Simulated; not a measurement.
# Simulated STM of Cu(100)-(2x1)-P, top site, part 3 of 4

What would an STM show on Cu(100)-(2x1)-P, top site at several biases?

Plane-wave DFT, PBE-D3(BJ), built-in PAW (the session's first sound run).

So far, work function, upper face (eV): step 2 (relaxing the slab) 5.08; step 3 (images and spectra) 5.12.

## (4) Another functional: hamiltonian.xc = "lda"

This step: plane-wave DFT, LDA, built-in PAW; Tersoff-Hamann images, but for the change named below.

The geometry is kept and the functional is LDA; other changes against the main runs: but for the change named below files and no dispersion term, which doesn't act on the electrons.

input.yaml reads:

```yaml
crystal:
  lattice:
    - [5.1053109602, 0.0, 0.0]
    - [0.0, 2.5526554801, 0.0]
    - [0.0, 0.0, 24.8523313275]
  atoms:
    - { symbol: Cu, position: [0.25, 0.5, 0.3420202269] }
    - { symbol: Cu, position: [0.75, 0.5, 0.3420202269] }
    - { symbol: Cu, position: [0.0, 0.0, 0.414649228] }
    - { symbol: Cu, position: [0.5, 0.0, 0.414649228] }
    - { symbol: Cu, position: [0.2565132004, 0.5, 0.4861073795] }
    - { symbol: Cu, position: [0.7434867996, 0.5, 0.4861073795] }
    - { symbol: Cu, position: [0.0, 0.0, 0.5541114648] }
    - { symbol: Cu, position: [0.5, 0.0, 0.5622102158] }
    - { symbol: P, position: [0.0, 0.0, 0.6411683925] }
kpoints:
  mp_grid: { grid: [12, 24, 1] }
hamiltonian:
  xc: lda
scf:
  occupations: { method: fermi_dirac, width: 0.05 }
  convergence: { dr2_threshold: 1.0e-09 }
  n_extra_bands: 20
efield:
  axis: 3
  dipole_correction: true
  ramp_position: 0.97
  ramp_width: 0.06
output:
  band_densities: [{ e_range: [-1.0, 0] }, { e_range: [0, 1.0] }]
  write_potential: true
  write_density: true
  volumetric_format: npy
```

On the command line:

```
$ dft run input.yaml --threads 4 --pin off --max-ram 6144MiB --backend cpu --events-out ev --progress --plain --runs-dir out
```

Numbers of over 12 decimals in the logs are rounded to 6 here.

Output:

```text
[...]
Crystal: 9 atoms, lattice volume = 323.878 Å³
Basis set: ecut = 420 eV, 6363 PW (Γ)
Bands: 99, of which v1, the nominal top of the filled ones, is band 79 counted from 1 (78 counted from 0)
Symmetry: 4 space group operations
[...]
k-points: 91 of 288
[...]
SCF iter   1: F=—  HF=-53167.875733 eV  |F-HF|=—  |Δ(HF+E_count)|=         —  Δρ=1.07e-2  dr2=1.51e0  ethr=1.77e-3  p=-0.058 e·Å  D=-3.24e-2 V/Å  ΔV_dip=0.81 eV  dr2_dipole=6.41e-1  V_vac-E_F(+/−)=5.50/4.69 eV  ⟨swp⟩=8.5  Hψ=42175  notcnv=0  defer=737
[...]
SCF iter  13: F=-53167.782109 eV  HF=-53167.782109 eV  |F-HF|=5.19e-9  |Δ(HF+E_count)|=   1.99e-8  Δρ=6.47e-7  dr2=9.21e-10  ethr=1.00e-12  p=-0.031 e·Å  D=-1.75e-2 V/Å  ΔV_dip=0.44 eV  dr2_dipole=6.25e-12  V_vac-E_F(+/−)=5.31/4.87 eV  ⟨swp⟩=14.9  Hψ=41387  notcnv=0
SCF 1 converged in 13 iterations: F = -53167.782109 eV  dr2 = 9.21e-10
[...]
SCF converged after 13 iterations
Free energy (F): -53167.782109 eV
[...]
Internal energy: -53167.756316 eV  (E = F + TS)
E sigma→0 (E₀):  -53167.769213 eV
Entropy (-TS):   -0.025793 eV (-2.866 meV/atom)
Fermi energy:    1.887518 eV
Dipole field:    D = -0.017523 V/Å  (p = -0.031365 e·Å, saw-weighted, corrected)
Work function:   Φ+ = 5.3091 eV   Φ− = 4.8736 eV
[...]
--- Band table (eV; the first three rows and the last of 91) ---
  k-point 0: bands = [... 75 lower, 0.4281, 0.4286, 0.5015, 1.3866, 1.5613, 1.8493, 2.2446, 2.5531, ... 16 higher]
  k-point 1: bands = [... 75 lower, 0.4223, 0.4588, 0.6145, 1.4524, 1.6088, 1.9156, 2.3114, 2.6040, ... 16 higher]
  k-point 2: bands = [... 75 lower, 0.4145, 0.5226, 0.8315, 1.5981, 1.7394, 2.1193, 2.4948, 2.7550, ... 16 higher]
  k-point 90: bands = [... 75 lower, 2.2461, 2.5293, 2.5565, 2.7713, 2.8966, 3.6716, 3.7169, 3.9213, ... 16 higher]
--- Band densities, each state counted as filled ---
  window                                       electrons  max residual (eV)  cut levels
  e_range: [-1, 0]                              3.395833             2.6e-6           0
  e_range: [0, 1]                               3.548611             5.0e-4           0
```

Run time: 1.8 min. Hardware: 4 threads of Intel Xeon Platinum 8259CL at 2.50GHz (Skylake/Cascade Lake), shared host; peak memory 3 GiB; 6.9 min of CPU time.

This step gave:

```yaml
energy_at_zero_smearing: -53167.7692 eV
work_function_upper_face: 5.309 eV
work_function_lower_face: 4.874 eV
dipole_along_the_normal: -0.03136 e·Å
decay_constant_at_minus_1_v: 1.390 Å⁻¹
decay_constant_at_plus_1_v: 1.260 Å⁻¹
step_between_the_vacuum_levels: 0.4355 eV
```

Tip height over the top atom over a1 and a2. Constant current at the density 1.775e-05 e/Å^3, sample bias -1 V.

Values in Å, 12 rows by 16 columns, each cell a mean:
```
3.69 3.68 3.65 3.59 3.51 3.41 3.30 3.21 3.17 3.22 3.31 3.42 3.52 3.60 3.65 3.68
3.68 3.67 3.64 3.58 3.50 3.40 3.30 3.20 3.16 3.21 3.31 3.41 3.51 3.59 3.64 3.67
3.67 3.65 3.62 3.56 3.49 3.39 3.28 3.19 3.15 3.20 3.29 3.40 3.49 3.57 3.62 3.66
3.65 3.64 3.60 3.55 3.47 3.38 3.27 3.18 3.14 3.18 3.28 3.39 3.48 3.56 3.61 3.64
3.64 3.62 3.59 3.53 3.46 3.36 3.26 3.16 3.13 3.17 3.27 3.37 3.47 3.54 3.59 3.63
3.63 3.62 3.58 3.53 3.45 3.36 3.25 3.16 3.12 3.17 3.26 3.37 3.46 3.54 3.59 3.62
3.63 3.62 3.59 3.53 3.46 3.36 3.26 3.16 3.12 3.17 3.27 3.37 3.46 3.54 3.59 3.62
3.64 3.63 3.60 3.54 3.47 3.37 3.26 3.17 3.13 3.18 3.28 3.38 3.47 3.55 3.60 3.63
3.66 3.65 3.62 3.56 3.48 3.39 3.28 3.18 3.14 3.19 3.29 3.40 3.49 3.57 3.62 3.65
3.68 3.66 3.63 3.57 3.50 3.40 3.29 3.19 3.15 3.20 3.30 3.41 3.50 3.58 3.64 3.67
3.69 3.68 3.64 3.59 3.51 3.41 3.30 3.20 3.16 3.21 3.31 3.42 3.52 3.59 3.65 3.68
3.70 3.68 3.65 3.59 3.51 3.41 3.31 3.21 3.17 3.22 3.32 3.43 3.52 3.60 3.65 3.69
```
Columns: a1 from 0 to 0.944; rows upwards: a2 from 0 to 0.944.

Tip height over the top atom over a1 and a2. Constant current at the density 3.206e-05 e/Å^3, sample bias +1 V.

Ten even steps from '0' (3.11 Å) to '9' (3.72 Å):
```
999876432123467899
999876431113467899
999876431113467899
998875421012457889
888765421012456788
888765320002356788
887764310001346778
877654310001345677
877654310001345677
877654310001345677
887764310001346778
888765320002356788
888765421012456788
998875421012457889
999876431113467899
999876431113467899
999876432123467899
999876432123467899
```
Columns: a1 from 0 to 0.944; rows upwards: a2 from 0 to 0.944.

The work function comes to 5.31 eV, +0.19 eV from the first level.

## (5) Another functional: hamiltonian.xc = "r2scan"

This step: plane-wave DFT, r2SCAN, built-in PAW; Tersoff-Hamann images, but for the change named below.

The geometry is kept and the functional is r2SCAN; other changes against the main runs: but for the change named below files, cutoff 420 → 500 and no dispersion term, which doesn't act on the electrons.

Edit input.yaml of step 4 so:

```diff
@@ -18,3 +18,3 @@
 hamiltonian:
-  xc: lda
+  xc: r2scan
 scf:
```

Output:

```text
[...]
Crystal: 9 atoms, lattice volume = 323.878 Å³
Basis set: ecut = 500 eV, 8273 PW (Γ), exchange–correlation on 160×80×768 points (64 copies of the dense FFT grid, shifted against one another)
Bands: 99, of which v1, the nominal top of the filled ones, is band 79 counted from 1 (78 counted from 0)
Symmetry: 4 space group operations
[...]
k-points: 91 of 288
[...]
SCF iter   1: F=—  HF=-53805.940705 eV  |F-HF|=—  |Δ(HF+E_count)|=         —  Δρ=2.61e-2  dr2=3.04e0  dr2_τ=1.18e-2  ethr=1.77e-3  p=-0.058 e·Å  D=-3.24e-2 V/Å  ΔV_dip=0.81 eV  dr2_dipole=6.03e-1  V_vac-E_F(+/−)=5.46/4.65 eV  ⟨swp⟩=8.3  Hψ=41002  notcnv=0  defer=780
[...]
SCF iter  19: F=-53805.730374 eV  HF=-53805.730374 eV  |F-HF|=5.31e-10  |Δ(HF+E_count)|=  8.73e-11  Δρ=2.03e-7  dr2=1.41e-10  dr2_τ=4.62e-13  ethr=1.00e-12  p=-0.054 e·Å  D=-3.01e-2 V/Å  ΔV_dip=0.75 eV  dr2_dipole=3.66e-13  V_vac-E_F(+/−)=5.27/4.52 eV  ⟨swp⟩=4.8  Hψ=25019  notcnv=0
SCF 1 converged in 19 iterations: F = -53805.730374 eV  dr2 = 1.41e-10
[...]
SCF converged after 19 iterations
an eigenvalue changed by more than its tolerance at an iteration that met the thresholds in force, so the SCF went on 2 times, its first undamped step at iteration 15: the last check found none over its tolerance
Free energy (F): -53805.730374 eV
[...]
Internal energy: -53805.705748 eV  (E = F + TS)
E sigma→0 (E₀):  -53805.718061 eV
Entropy (-TS):   -0.024626 eV (-2.736 meV/atom)
Fermi energy:    2.092916 eV
Dipole field:    D = -0.030130 V/Å  (p = -0.053929 e·Å, saw-weighted, corrected)
Work function:   Φ+ = 5.2655 eV   Φ− = 4.5167 eV
[...]
--- Band table (eV; the first three rows and the last of 91) ---
  k-point 0: bands = [... 75 lower, 0.5382, 0.5392, 0.6577, 1.5588, 1.7470, 2.0225, 2.5310, 2.8159, ... 16 higher]
  k-point 1: bands = [... 75 lower, 0.5343, 0.5671, 0.7737, 1.6280, 1.7968, 2.0900, 2.6031, 2.8688, ... 16 higher]
  k-point 2: bands = [... 75 lower, 0.5328, 0.6264, 0.9981, 1.7830, 1.9340, 2.3000, 2.8003, 3.0258, ... 16 higher]
  k-point 90: bands = [... 75 lower, 2.4736, 2.7859, 2.8144, 3.0082, 3.1347, 3.9799, 4.0340, 4.1824, ... 16 higher]
--- Band densities, each state counted as filled ---
  window                                       electrons  max residual (eV)  cut levels
  e_range: [-1, 0]                              3.284722             2.3e-6           0
  e_range: [0, 1]                               3.229167             4.0e-4           0
```

The job ended after 4.3 min (4 threads; peak memory 4.2 GiB; 17 min of CPU time).

Numbers from this step:

- energy at zero smearing: -53805.7181 eV
- work function, upper face: 5.266 eV
- work function, lower face: 4.517 eV
- dipole along the normal: -0.05393 e·Å
- decay constant at -1 V: 1.410 Å⁻¹
- decay constant at +1 V: 1.287 Å⁻¹
- step between the vacuum levels: 0.7488 eV

Tip height over the top atom over a1 and a2. Constant current at the density 1.431e-05 e/Å^3, sample bias -1 V.

Ten even steps from '_' (3.10 Å) to '@' (3.71 Å):
```
@@@@@@%%%%**++==::..__..::==++**%%%%@@@@
@@@@@@%%##**++==::..__..::==++**##%%@@@@
@@@@@@%%##**++--::..__..::--++**##%%@@@@
@@@@@@%%##**++--::..__..::--++**##%%@@@@
@@@@%%%%##**++--::______::--++**##%%%%@@
@@@@%%%%##**==--::______::--==**##%%%%@@
@@%%%%####**==--..______..--==**####%%%%
%%%%%%##**++==--..______..--==++**##%%%%
%%%%%%##**++==--..______..--==++**##%%%%
%%%%%%##**++==--..______..--==++**##%%%%
%%%%%%##**++==--..______..--==++**##%%%%
%%%%%%##**++==--..______..--==++**##%%%%
@@%%%%####**==--..______..--==**####%%%%
@@@@%%%%##**==--::______::--==**##%%%%@@
@@@@%%%%##**++--::______::--++**##%%%%@@
@@@@@@%%##**++--::..__..::--++**##%%@@@@
@@@@@@%%##**++--::..__..::--++**##%%@@@@
@@@@@@%%##**++==::..__..::==++**##%%@@@@
@@@@@@%%%%**++==::..__..::==++**%%%%@@@@
@@@@@@%%%%**++==::..__..::==++**%%%%@@@@
```
Columns: a1 from 0 to 0.95; rows upwards: a2 from 0 to 0.95.

Tip height over the top atom over a1 and a2. Constant current at the density 2.333e-05 e/Å^3, sample bias +1 V.

Values in Å, 12 rows by 16 columns, each cell a mean:
```
3.71 3.70 3.67 3.61 3.52 3.43 3.33 3.23 3.20 3.25 3.34 3.45 3.55 3.62 3.67 3.70
3.70 3.68 3.65 3.60 3.51 3.41 3.31 3.22 3.18 3.23 3.33 3.43 3.54 3.61 3.66 3.69
3.67 3.66 3.62 3.57 3.48 3.39 3.29 3.20 3.16 3.21 3.30 3.41 3.51 3.58 3.63 3.66
3.64 3.62 3.59 3.54 3.45 3.36 3.26 3.17 3.14 3.18 3.27 3.38 3.48 3.55 3.60 3.63
3.61 3.60 3.56 3.51 3.43 3.33 3.23 3.15 3.12 3.16 3.25 3.35 3.45 3.52 3.57 3.60
3.59 3.58 3.55 3.50 3.41 3.32 3.22 3.14 3.10 3.15 3.24 3.34 3.44 3.51 3.55 3.58
3.60 3.59 3.55 3.50 3.42 3.33 3.23 3.14 3.11 3.16 3.24 3.34 3.45 3.51 3.56 3.59
3.63 3.61 3.58 3.53 3.44 3.35 3.25 3.16 3.13 3.17 3.26 3.36 3.47 3.54 3.59 3.62
3.66 3.64 3.61 3.56 3.47 3.38 3.27 3.19 3.15 3.20 3.29 3.39 3.50 3.57 3.62 3.65
3.69 3.67 3.64 3.59 3.50 3.41 3.30 3.21 3.18 3.23 3.32 3.42 3.53 3.60 3.65 3.68
3.71 3.69 3.66 3.61 3.52 3.42 3.32 3.23 3.19 3.24 3.34 3.44 3.55 3.62 3.67 3.70
3.72 3.70 3.67 3.62 3.53 3.43 3.33 3.24 3.20 3.25 3.35 3.45 3.56 3.63 3.68 3.71
```
Columns: a1 from 0 to 0.95; rows upwards: a2 from 0 to 0.95.

The work function comes to 5.27 eV, +0.14 eV from the first level.

## (6) The same run with other settings

This step: plane-wave DFT, PBE-D3(BJ), built-in PAW; Tersoff-Hamann images.

A run with a changed input: it repeats the earlier run that gave the images with kpoints.mp_grid.grid from [12, 24, 1] to [3, 6, 1]; its output block differs too.

Edit input.yaml of step 5 so:

```diff
@@ -16,5 +16,6 @@
 kpoints:
-  mp_grid: { grid: [12, 24, 1] }
+  mp_grid: { grid: [3, 6, 1] }
 hamiltonian:
-  xc: r2scan
+  xc: pbe
+  dispersion: d3bj
 scf:
```

Output:

```text
[...]
Crystal: 9 atoms, lattice volume = 323.878 Å³
Basis set: ecut = 420 eV, 6363 PW (Γ)
Bands: 99, of which v1, the nominal top of the filled ones, is band 79 counted from 1 (78 counted from 0)
Symmetry: 4 space group operations
[...]
k-points: 8 of 18
[...]
SCF iter   1: F=—  HF=-53757.848617 eV  |F-HF|=—  |Δ(HF+E_count)|=         —  Δρ=3.13e-3  dr2=2.36e-1  ethr=1.77e-3  p=-0.058 e·Å  D=-3.24e-2 V/Å  ΔV_dip=0.81 eV  dr2_dipole=5.79e-2  V_vac-E_F(+/−)=5.21/4.41 eV  ⟨swp⟩=8.5  Hψ=3665  notcnv=0  defer=54
[...]
SCF iter  14: F=-53757.839970 eV  HF=-53757.839970 eV  |F-HF|=9.46e-11  |Δ(HF+E_count)|=   1.85e-8  Δρ=4.72e-7  dr2=4.78e-10  ethr=1.00e-12  p=-0.044 e·Å  D=-2.45e-2 V/Å  ΔV_dip=0.61 eV  dr2_dipole=1.05e-11  V_vac-E_F(+/−)=5.24/4.63 eV  ⟨swp⟩=15.1  Hψ=3500  notcnv=0
SCF 1 converged in 14 iterations: F = -53757.839970 eV  dr2 = 4.78e-10
[...]
SCF converged after 14 iterations
Free energy (F): -53757.839970 eV
[...]
Internal energy: -53757.795395 eV  (E = F + TS)
E sigma→0 (E₀):  -53757.817682 eV
Entropy (-TS):   -0.044575 eV (-4.953 meV/atom)
Fermi energy:    2.127356 eV
Dipole field:    D = -0.024496 V/Å  (p = -0.043845 e·Å, saw-weighted, corrected)
Work function:   Φ+ = 5.2399 eV   Φ− = 4.6312 eV
[...]
--- Band table (eV; the first three rows and the last of 8) ---
  k-point 0: bands = [... 75 lower, 0.6648, 0.6806, 0.7784, 1.5924, 1.7765, 2.0851, 2.5358, 2.8170, ... 16 higher]
  k-point 1: bands = [... 75 lower, 0.6431, 1.0587, 1.6457, 2.1717, 2.3757, 3.0533, 3.4212, 3.5753, ... 16 higher]
  k-point 2: bands = [... 75 lower, 1.1790, 1.3302, 2.1583, 2.8849, 3.3852, 3.5986, 4.7038, 5.2984, ... 16 higher]
  k-point 7: bands = [... 75 lower, 2.2993, 2.7002, 2.8734, 3.0238, 3.1882, 3.3669, 3.6846, 4.9317, ... 16 higher]
--- Band densities, each state counted as filled ---
  window                                       electrons  max residual (eV)  cut levels
  e_range: [-1, 0]                              3.777778             2.8e-6           0
  e_range: [0, 1]                               3.333333             4.4e-4           0
```

The job ended after 11 s (4 threads; peak memory 1 GiB; 38 s of CPU time).

```
                                    quantity  this run  earlier run  difference
              work function, upper face (eV)     5.240        5.124        0.12
              work function, lower face (eV)     4.631        4.513        0.12
               dipole along the normal (e·Å)  -0.04384     -0.04398      1.4e-4
                decay constant at -1 V (Å⁻¹)     1.369        1.366      0.0025
corrugation at -1 V, setpoint from 3.5 Å (Å)    0.6827       0.5969       0.086
                decay constant at +1 V (Å⁻¹)     1.268        1.233       0.035
corrugation at +1 V, setpoint from 3.5 Å (Å)    0.4868       0.6296       -0.14
```

What moves beyond 0.01 in its unit (for the dipole 0.5 % and 5e-5 e·Å, for corrugations under 0.1 Å a tenth of their size): corrugation at +1 V, setpoint from 3.5 Å (-0.143 Å), work function, lower face (+0.118 eV), work function, upper face (+0.116 eV), corrugation at -1 V, setpoint from 3.5 Å (+0.0859 Å) and decay constant at +1 V (+0.0352 Å⁻¹).

The change shows in the results, which are not taken further.

[end of part 3 of 4]

[Logs are printed without paths, hosts, clocks, repeated set-up lines and the standing remarks that a program may print on its own settings, such as how far it seeks lower states.]

[Hosts, paths, dates, database ids (printed as entryN), source tags and the programs' standing remarks are cut or masked in the printed files.]
